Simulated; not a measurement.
# B on Mg(0001): change of the work function

Wanted: Δφ(θ) for B/Mg(0001), starting from the fcc site.

Main program and level: unnamed code; plane-wave DFT, PBE, built-in PAW.

Report form: the programs' logs are mostly left out.

## Step 1: Starting point

The cell holds 4 atoms: 4 Mg. Cell: a = 3.210 Å, b = 3.210 Å, c = 25.820 Å, α = 90.0°, β = 90.0°, γ = 60.0°. Vacuum lies along c.

## Step 2: The clean slab

The bare slab comes first, as the zero from which every change is counted. The two lowest layers are held at bulk places and the upper ones relax. The dipole correction removes the false field that a one-sided slab makes across the periodic vacuum, so each face gets a flat vacuum level of its own.

Input file input.yaml:

```yaml
crystal:
  lattice:
    - [3.21, 0.0, 0.0]
    - [1.605, 2.7799415461, 0.0]
    - [0.0, 0.0, 25.81956]
  atoms:
    - { symbol: Mg, position: [0.6666666667, 0.6666666667, 0.3485729424] }
    - { symbol: Mg, position: [0.0, 0.0, 0.4495243141] }
    - { symbol: Mg, position: [0.6666666667, 0.6666666667, 0.5504756859] }
    - { symbol: Mg, position: [0.0, 0.0, 0.6514270576] }
kpoints:
  mp_grid: { grid: [12, 12, 1] }
hamiltonian:
  xc: pbe
scf:
  occupations: { method: fermi_dirac, width: 0.1 }
  convergence: { dr2_threshold: 1.0e-08 }
efield:
  axis: 3
  dipole_correction: true
  ramp_position: 0.97
  ramp_width: 0.06
relax:
  f_tol: 0.02
  max_steps: 60
  constraints: [{ sites: [0, 1] }]
output:
  write_potential: true
  write_density: true
  volumetric_format: npy
```

Launch:

```bash
> dft run input.yaml --threads 4 --pin off --max-ram 16384MiB --backend cpu --events-out ev --progress --plain --runs-dir out
```

Elapsed: 3.9 s, on 4 threads of Arm Neoverse V1, shared host; peak memory 0.47 GiB.

Relaxation path:

```csv
step,energy less that of the first step (eV),largest force component (eV/Å)
1,0.0000,0.0442
2,-0.0007,0.0154
```

The run keeps the 6 symmetry operations that it works with, so distortions that break them were not tested.

The atoms that moved most (Å):

```csv
atom,dx,dy,dz,length
Mg4,0.000,0.000,0.029,0.029
Mg3,0.000,0.000,0.005,0.005
```

The relaxed structure:

```xyz
4
Lattice="3.2100 0.0000 0.0000 1.6050 2.7799 0.0000 0.0000 0.0000 25.8196" Properties=species:S:1:pos:R:3
Mg    3.2100    1.8533    9.0000
Mg    0.0000    0.0000   11.6065
Mg    3.2100    1.8533   14.2181
Mg    0.0000    0.0000   16.8482
```

Numbers from this step:

* energy at zero smearing: -7694.5790 eV
* work function, upper face: 3.787 eV
* dipole along the normal: 2.19e-4 e·Å

Running mean over 2.60652 Å of the planar mean; the ramp of the sawtooth is left out. Table of electron's electrostatic potential energy less the Fermi level by z:

```csv
z (Å),electron's electrostatic potential energy less the Fermi level (eV)
3.5,3.79
4.0,3.79
4.5,3.79
5.0,3.78
5.5,3.74
6.0,3.64
6.5,3.35
7.0,2.60
7.5,0.686
8.0,-2.09
8.5,-3.58
9.0,-4.02
9.5,-4.07
10.0,-4.04
10.5,-4.02
11.0,-4.01
11.5,-4.00
12.0,-3.99
12.5,-3.98
13.0,-3.98
13.5,-3.99
14.0,-4.00
14.5,-3.99
15.0,-3.95
15.5,-3.89
16.0,-3.97
16.5,-4.06
17.0,-3.95
17.5,-3.30
18.0,-1.31
18.5,1.45
19.0,2.90
19.5,3.47
20.0,3.68
20.5,3.75
21.0,3.78
21.5,3.78
22.0,3.79
22.5,3.79
```

The relaxation took 2 steps and lowered the energy by 7.4e-4 eV; the largest force on the free atoms ends at 0.015 eV/Å.

The work function of the upper face is 3.79 eV.

## Step 3: Adsorbate added, k-mesh 4×4×1, coverage 0.111 ML

System of this step: B/Mg(0001). The cell holds 37 atoms: 36 Mg and 1 B. Its edges and angles: a = 9.630 Å, b = 9.630 Å, c = 27.240 Å, α = 90.0°, β = 90.0°, γ = 60.0°. Vacuum lies along c.

The clean slab as it ended is repeated in the plane and the adsorbate is set on one face; the cell's size fixes the coverage, and the k-mesh shrinks with it to keep the sampling density about even. Adsorbate and upper layers relax, since the dipole depends on the height.

Input file input.yaml:

```yaml
crystal:
  lattice:
    - [9.6299999999, 0.0, 0.0]
    - [4.815, 8.3398246384, 0.0]
    - [0.0, 0.0, 27.2396871368]
  atoms:
    - { symbol: Mg, position: [0.2222222222, 0.2222222222, 0.3304002706] }
    - { symbol: Mg, position: [0.0, 0.0, 0.4260885942] }
    - { symbol: Mg, position: [0.2222222222, 0.2222222222, 0.5219640521] }
    - { symbol: Mg, position: [0.0, 0.0, 0.6185183663] }
    - { symbol: Mg, position: [0.2222222222, 0.5555555556, 0.3304002706] }
    - { symbol: Mg, position: [0.0, 0.3333333333, 0.4260885942] }
    - { symbol: Mg, position: [0.2222222222, 0.5555555556, 0.5219640521] }
    - { symbol: Mg, position: [0.0, 0.3333333333, 0.6185183663] }
[... 25 atom lines left out ...]
    - { symbol: Mg, position: [0.6666666667, 0.6666666667, 0.4260885942] }
    - { symbol: Mg, position: [0.8888888889, 0.8888888889, 0.5219640521] }
    - { symbol: Mg, position: [0.6666666667, 0.6666666667, 0.6185183663] }
    - { symbol: B, position: [0.1111111111, 0.1111111111, 0.6695997294] }
kpoints:
  mp_grid: { grid: [4, 4, 1] }
hamiltonian:
  xc: pbe
scf:
  occupations: { method: fermi_dirac, width: 0.1 }
  convergence: { dr2_threshold: 1.0e-08 }
efield:
  axis: 3
  dipole_correction: true
  ramp_position: 0.97
  ramp_width: 0.06
relax:
  f_tol: 0.02
  max_steps: 60
  constraints:
    - { sites: [0, 1, 4, 5, 8, 9, 12, 13, 16, 17, 20, 21, 24, 25, 28, 29, 32, 33] }
output:
  write_potential: true
  write_density: true
  volumetric_format: npy
```

Elapsed: 15 min, on 4 threads; peak memory 7.7 GiB; 46 min of CPU time.

Relaxation path:

```csv
step,energy less that of the first step (eV),largest force component (eV/Å)
1,0.0000,0.4502
2,-0.1088,0.4339
3,-0.1701,0.1795
4,-0.2117,0.1990
5,-0.2578,0.2689
6,-0.3314,0.4720
7,-0.4562,0.7511
8,-0.6489,1.0774
9,-0.9119,1.3582
10,-1.2226,1.4695
11,-1.5433,1.2702
12,-1.8086,0.7616
13,-1.9826,0.4030
14,-2.0452,0.0587
15,-2.0471,0.0158
```

Forces are held to the 6 operations that the run works with; a distortion that breaks them can't arise in this run.

The atoms that moved most (Å):

```csv
atom,dx,dy,dz,length
B37,0.000,0.000,-2.558,2.558
Mg8,0.000,0.106,0.043,0.115
Mg4,-0.092,-0.053,0.043,0.115
Mg16,0.092,-0.053,0.043,0.115
Mg24,0.000,-0.033,0.053,0.063
Mg32,-0.029,0.017,0.053,0.063
Mg20,0.029,0.017,0.053,0.063
Mg11,0.000,-0.013,0.036,0.039
```

The relaxed structure:

```xyz
37
Lattice="9.6300 0.0000 0.0000 4.8150 8.3398 0.0000 0.0000 0.0000 27.2397" Properties=species:S:1:pos:R:3
Mg    3.2100    1.8533    9.0000
Mg    0.0000    0.0000   11.6065
Mg    3.2215    1.8599   14.2545
Mg   -0.0921   -0.0532   16.8909
Mg    4.8150    4.6332    9.0000
Mg    1.6050    2.7799   11.6065
Mg    4.8157    4.6328   14.2459
Mg    1.6050    2.8863   16.8909
Mg    6.4200    7.4132    9.0000
Mg    3.2100    5.5599   11.6065
Mg    6.4200    7.4000   14.2545
Mg    3.2202    5.5540   16.8559
Mg    6.4200    1.8533    9.0000
Mg    3.2100    0.0000   11.6065
Mg    6.4200    1.8541   14.2459
Mg    3.3021   -0.0532   16.8909
Mg    8.0250    4.6332    9.0000
Mg    4.8150    2.7799   11.6065
Mg    8.0243    4.6328   14.2459
Mg    4.8440    2.7967   16.9014
Mg    9.6300    7.4132    9.0000
Mg    6.4200    5.5599   11.6065
Mg    9.6622    7.3946   14.2075
Mg    6.4200    5.5264   16.9014
Mg    9.6300    1.8533    9.0000
Mg    6.4200    0.0000   11.6065
Mg    9.6185    1.8599   14.2545
Mg    6.4200    0.0118   16.8559
Mg   11.2350    4.6332    9.0000
Mg    8.0250    2.7799   11.6065
Mg   11.2350    4.6704   14.2075
Mg    7.9960    2.7967   16.9014
Mg   12.8400    7.4132    9.0000
Mg    9.6300    5.5599   11.6065
Mg   12.8078    7.3946   14.2075
Mg    9.6198    5.5540   16.8559
B     1.6050    0.9266   15.6817
```

Numbers from this step:

```
energy at zero smearing        : -69405.8959 eV
work function, upper face      : 3.707 eV
work function, lower face      : 3.778 eV
dipole along the normal        : 0.03156 e·Å
step between the vacuum levels : -0.07110 eV
```

Running mean over 2.60652 Å of the planar mean; the ramp of the sawtooth is left out. The electron's electrostatic potential energy less the Fermi level by z:

```csv
z (Å),electron's electrostatic potential energy less the Fermi level (eV)
3.5,3.78
4.0,3.78
4.5,3.77
5.0,3.76
5.5,3.73
6.0,3.63
6.5,3.34
7.0,2.59
7.5,0.684
8.0,-2.09
8.5,-3.58
9.0,-4.02
9.5,-4.07
10.0,-4.04
10.5,-4.03
11.0,-4.03
11.5,-4.02
12.0,-4.00
12.5,-3.95
13.0,-3.90
13.5,-3.96
14.0,-4.03
14.5,-4.17
15.0,-4.20
15.5,-4.09
16.0,-4.19
16.5,-4.30
17.0,-4.11
17.5,-3.40
18.0,-1.53
18.5,1.22
19.0,2.77
19.5,3.37
20.0,3.59
20.5,3.67
21.0,3.69
21.5,3.70
22.0,3.71
22.5,3.71
23.0,3.71
23.5,3.71
24.0,3.71
```

The relaxation took 15 steps and lowered the energy by 2.0 eV; the largest force on the free atoms ends at 0.016 eV/Å.

The covered face has 3.71 eV, -0.08 eV against the clean one; the bare back face has moved by -0.01 eV, a measure of how thin the slab is. The added atoms end 1.2 Å under the highest substrate atom on average, so this is no overlayer any more.

## Step 4: Adsorbate added, k-mesh 6×6×1, coverage 0.25 ML

System of this step: B/Mg(0001). The cell holds 17 atoms: 16 Mg and 1 B. Cell: a = 6.420 Å, b = 6.420 Å, c = 27.240 Å, α = 90.0°, β = 90.0°, γ = 60.0°. Vacuum lies along c.

Another coverage, to see how the dipoles act on each other as their distance changes.

Input file input.yaml:

```yaml
crystal:
  lattice:
    - [6.4199999999, 0.0, 0.0]
    - [3.21, 5.5598830922, 0.0]
    - [0.0, 0.0, 27.2396871368]
  atoms:
    - { symbol: Mg, position: [0.3333333333, 0.3333333333, 0.3304002706] }
    - { symbol: Mg, position: [0.0, 0.0, 0.4260885942] }
    - { symbol: Mg, position: [0.3333333333, 0.3333333333, 0.5219640521] }
    - { symbol: Mg, position: [0.0, 0.0, 0.6185183663] }
    - { symbol: Mg, position: [0.3333333333, 0.8333333333, 0.3304002706] }
    - { symbol: Mg, position: [0.0, 0.5, 0.4260885942] }
    - { symbol: Mg, position: [0.3333333333, 0.8333333333, 0.5219640521] }
    - { symbol: Mg, position: [0.0, 0.5, 0.6185183663] }
    - { symbol: Mg, position: [0.8333333333, 0.3333333333, 0.3304002706] }
    - { symbol: Mg, position: [0.5, 0.0, 0.4260885942] }
    - { symbol: Mg, position: [0.8333333333, 0.3333333333, 0.5219640521] }
    - { symbol: Mg, position: [0.5, 0.0, 0.6185183663] }
    - { symbol: Mg, position: [0.8333333333, 0.8333333333, 0.3304002706] }
    - { symbol: Mg, position: [0.5, 0.5, 0.4260885942] }
    - { symbol: Mg, position: [0.8333333333, 0.8333333333, 0.5219640521] }
    - { symbol: Mg, position: [0.5, 0.5, 0.6185183663] }
    - { symbol: B, position: [0.1666666667, 0.1666666667, 0.6695997294] }
kpoints:
  mp_grid: { grid: [6, 6, 1] }
hamiltonian:
  xc: pbe
scf:
  occupations: { method: fermi_dirac, width: 0.1 }
  convergence: { dr2_threshold: 1.0e-08 }
efield:
  axis: 3
  dipole_correction: true
  ramp_position: 0.97
  ramp_width: 0.06
relax:
  f_tol: 0.02
  max_steps: 60
  constraints: [{ sites: [0, 1, 4, 5, 8, 9, 12, 13] }]
output:
  dos: { projected: true, e_range: [-8, 4] }
  write_potential: true
  write_density: true
  volumetric_format: npy
  elf: true
```

The job ended after 80 s (4 threads; peak memory 2.3 GiB; 5.2 min of CPU time).

Step by step:

```csv
step,energy less that of the first step (eV),largest force component (eV/Å)
1,0.0000,0.4425
2,-0.0663,0.4596
3,-0.1050,0.1454
4,-0.1126,0.0224
5,-0.1132,0.0018
```

Forces are held to the 6 operations that the run works with; a distortion that breaks them can't arise in this run.

The atoms that moved most (Å):

```csv
atom,dx,dy,dz,length
B17,0.000,0.000,-0.457,0.457
Mg12,0.104,-0.060,-0.110,0.163
Mg8,0.000,0.120,-0.110,0.163
Mg4,-0.104,-0.060,-0.110,0.163
Mg15,0.000,0.000,-0.081,0.081
Mg16,0.000,0.000,0.023,0.023
Mg7,0.000,-0.004,-0.016,0.016
Mg11,-0.003,0.002,-0.016,0.016
```

The relaxed structure:

```xyz
17
Lattice="6.4200 0.0000 0.0000 3.2100 5.5599 0.0000 0.0000 0.0000 27.2397" Properties=species:S:1:pos:R:3
Mg    3.2100    1.8533    9.0000
Mg    0.0000    0.0000   11.6065
Mg    3.2132    1.8552   14.2025
Mg   -0.1040   -0.0601   16.7387
Mg    4.8150    4.6332    9.0000
Mg    1.6050    2.7799   11.6065
Mg    4.8150    4.6295   14.2025
Mg    1.6050    2.9001   16.7387
Mg    6.4200    1.8533    9.0000
Mg    3.2100    0.0000   11.6065
Mg    6.4168    1.8552   14.2025
Mg    3.3140   -0.0601   16.7387
Mg    8.0250    4.6332    9.0000
Mg    4.8150    2.7799   11.6065
Mg    8.0250    4.6332   14.1369
Mg    4.8150    2.7799   16.8708
B     1.6050    0.9266   17.7831
```

This step gave:

- energy at zero smearing: -30930.9859 eV
- work function, upper face: 4.355 eV
- work function, lower face: 3.685 eV
- dipole along the normal: -0.1321 e·Å
- step between the vacuum levels: 0.6695 eV

The density of states has structure finer than the step of the table below, so its rows give means over 0.25 eV, whole bins alone (the curve runs from -8 to 1.98 eV). Peaks (eV: height): -6.440: 26.5, -2.110: 20.6, -1.920: 21.8, -1.530: 37.5, 0.090: 33.3, 1.170: 19.0, 1.860: 18.2.

Table of density of states by energy, zero at the Fermi level; means over each step:

```csv
energy (eV),density of states (states/eV a cell)
-7.25,0
-7.00,0.200
-6.75,2.49
-6.50,6.81
-6.25,1.26
-6.00,1.87
-5.75,1.91
-5.50,2.32
-5.25,2.01
-5.00,6.55
-4.75,2.05
-4.50,2.38
-4.25,2.98
-4.00,6.77
-3.75,3.34
-3.50,4.61
-3.25,4.21
-3.00,7.23
-2.75,4.90
-2.50,5.00
-2.25,6.87
-2.00,9.52
-1.75,4.78
-1.50,9.68
-1.25,6.99
-1.00,9.06
-0.75,7.28
-0.50,6.41
-0.25,10.1
0.00,9.74
0.25,7.96
0.50,7.41
0.75,9.61
1.00,7.30
1.25,10.6
1.50,7.91
1.75,9.58
```

Projected DOS per atom over height of the atomic layer and energy from the Fermi level. Layers: Mg4 Mg4 Mg4 Mg4 B from below.

Ten even steps from '0' (0.00 states/eV) to '9' (1.69 states/eV), each cell a mean:
```
00002
00004
00007
10008
00118
00008
11118
11117
11113
21114
11112
11111
11111
11111
01000
11202
01000
01001
00019
00002
00000
00000
```
Columns: height of the atomic layer (Å) from 9 to 17.8 (not evenly spaced); rows upwards: energy from the Fermi level (eV) from -7.96 to 1.95.

Valence density in the ca plane at fractional y = 0.000, with atoms of Mg within 0.2 Å of it. It is the smooth field of the valence electrons, not physical close to the nuclei.

Ten steps, logarithmic in the rise over the least value, from '0' (0 e/Å³) to '9' (21 e/Å³), each cell a mean:
```
00001588510000000015996100000000000000000000
00000133100000000002552000000000000000000000
00000000000000000001110000000000000000000000
10000000000001000000000000000000000000000000
10000000000001000000000000000000000000000000
00000000000000000001110000000000000000000000
00000144100000000002552000000000000000000000
00001598510000000015996100000000000000000000
00001599610000000015995100000000000000000000
00001377310000000002552100000000000000000000
00000111100000000000111110000000000000000000
00000000000000000000111111000000000000000000
10000000000000100000111211000000000000000000
00000000000000000000111111000000000000000000
00000111100000000000111110000000000000000000
00001366310000000002552100000000000000000000
00001699610000000015996100000000000000000000
```
Columns run along c (16.0 Å, from fractional 0.34 to 0.93 of the cell), rows up along a (6.4 Å). Atoms in or near the plane, at fractional coordinates: Mg at (0.43, 0.00), Mg at (0.61, 0.99), Mg at (0.43, 0.50), Mg at (0.61, 0.52).

Electrostatic potential energy in the ca plane at fractional y = 0.000, with atoms of Mg within 0.2 Å of it. With pseudopotentials it is smooth inside the atoms' cores, unlike the true potential.

Ten even steps from '0' (-48 eV) to '9' (4 eV), each cell a mean:
```
99997300379999999872002799999999999999999999
99998744789999999986226899999999999999999999
88999888899988889998778899999999999999999999
88999999999987789999889999999999999999999999
88999999999987889999889999999999999999999999
88999888899988889998778899999999999999999999
99998644689999999986225899999999999999999999
99997300379999999872002799999999999999999999
99987200278999999972003799999999999999999999
99998511589999999986336899999999999999999999
89998877889998899998778999999999999999999999
88999988999988889999999999999999999999999999
78999999999987789999999899999999999999999999
88999988999988889999999999999999999999999999
89998877889998899998778999999999999999999999
99998511589999999986336899999999999999999999
99987200278999999872002799999999999999999999
```
Columns run along c (16.0 Å, from fractional 0.34 to 0.93 of the cell; values clipped at the 3rd and 97th percentile), rows up along a (6.4 Å). Atoms in or near the plane, at fractional coordinates: Mg at (0.43, 0.00), Mg at (0.61, 0.99), Mg at (0.43, 0.50), Mg at (0.61, 0.52).

ELF in the ca plane at fractional y = 0.000, with atoms of Mg within 0.2 Å of it. It is the smooth field of the valence electrons, not physical close to the nuclei.

Ten even steps from '0' (0.00) to '9' (0.86), each cell a mean:
```
87641344314777776403333023210000000000000000
66652122125665566511331022100000000000000000
23554211256531135542111343100000000000000000
01455666665310014566667753100000000000000000
01455656665310014566667753100000000000000000
23554211246531135542111343100000000000000000
66652122125665566511331022100000000000000000
87641344314777776403333023210000000000000000
87641433314778777403333145421000000000000000
77641244215777776511331377531000000000000000
45553111136653345531124898742100000000000000
12455533456520014554469999752100000000000000
01356666665410013554579999752100000000000000
12455533456520014554469999752100000000000000
45553111136653345531124898742100000000000000
77641244215777776511331377531000000000000000
87641433314778877403333145421000000000000000
```
Columns run along c (16.0 Å, from fractional 0.34 to 0.93 of the cell), rows up along a (6.4 Å). Atoms in or near the plane, at fractional coordinates: Mg at (0.43, 0.00), Mg at (0.61, 0.99), Mg at (0.43, 0.50), Mg at (0.61, 0.52).

The relaxation took 5 steps and lowered the energy by 0.11 eV; the largest force on the free atoms ends at 0.0018 eV/Å.

By hand: a sheet of dipoles makes a step −p/(ε₀A) in the electron's potential. With e/ε₀ = 180.95 V·Å, p = -0.1321 e·Å and A = 35.69 Å², that is −180.95 × (-0.1321) / 35.69 = +0.670 eV, and the two vacuum levels of the run differ by +0.670 eV.

The covered face has 4.35 eV, +0.57 eV against the clean one; the bare back face has moved by -0.11 eV, a measure of how thin the slab is.

(Part 1 of 2 ends here.)

[Logs are printed without paths, hosts, clocks, repeated set-up lines and the standing remarks that a program may print on its own settings, such as how far it seeks lower states.]

[Hosts, paths, dates, database ids (printed as entryN), source tags and the programs' standing remarks are cut or masked in the printed files.]

[Maps of the electrostatic potential energy from the program leave out the sawtooth potential of an applied field or a dipole correction, so their vacuum need not be flat; planar profiles and work functions include it.]

[The density of states shown here was stored with 400 of the rows of the run's finer table, so its peaks can read low, often by over a quarter, or be missed, and its means over a window can be off by a tenth or more.]
